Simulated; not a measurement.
Entries from a set of simulations; values are calculated unless marked as measured.

```cif
data_siccl2
_symmetry_space_group_name_H-M 'P 1'
_symmetry_Int_Tables_number 1
_cell_length_a 3.2500
_cell_length_b 3.2500
_cell_length_c 22.4195
_cell_angle_alpha 90.000
_cell_angle_beta 90.000
_cell_angle_gamma 120.000
_cell_volume 205.07
loop_
_atom_site_label
_atom_site_type_symbol
_atom_site_fract_x
_atom_site_fract_y
_atom_site_fract_z
_atom_site_occupancy
Cl1 Cl 0.66667 0.33333 0.40144 1
C2 C 0.66667 0.33333 0.48310 1
Si3 Si 0.33333 0.66667 0.50752 1
Cl4 Cl 0.33333 0.66667 0.59856 1
_calc_subject 'Cl-SiC-Cl chair monolayer in a perpendicular field'
_calc_method 'plane-wave DFT, PBE-D3(BJ), built-in PAW (and 2 further levels or steps)'
_calc_program 'unnamed code'
_calc_settings_of_one_run 'cutoff 420 eV, 18×18×1 k-mesh, smearing width 0.02585 eV, 1 layers, stack Cl-SiC-Cl chair monolayer'
_calc_cost '11 runs, 3.6 min in all on 2 threads of Intel Xeon Platinum 8488C (Sapphire Rapids), shared host (the runs of this entry)'
_calc_notes 'The program’s warnings: xc potential rough in thin density. Semilocal functionals give gaps that are too small, and excitons are not included.'
_calc_gap_without_field '2.24 eV'
_calc_ionisation_energy_upper_face '5.60 eV'
_calc_electron_affinity_upper_face '3.37 eV'
_calc_step_between_the_vacuum_levels '0.177 eV'
_calc_equivalent_conductor_thickness_atoms_held '5.60 Å'
_calc_equivalent_conductor_thickness_atoms_relaxed '5.76 Å'
```

[Logs are printed without paths, hosts, clocks, repeated set-up lines and the standing remarks that a program may print on its own settings, such as how far it seeks lower states.]

[Hosts, paths, dates, database ids (printed as entryN), source tags and the programs' standing remarks are cut or masked in the printed files.]

[Maps of the electrostatic potential energy from the program leave out the sawtooth potential of an applied field or a dipole correction, so their vacuum need not be flat; planar profiles and work functions include it.]
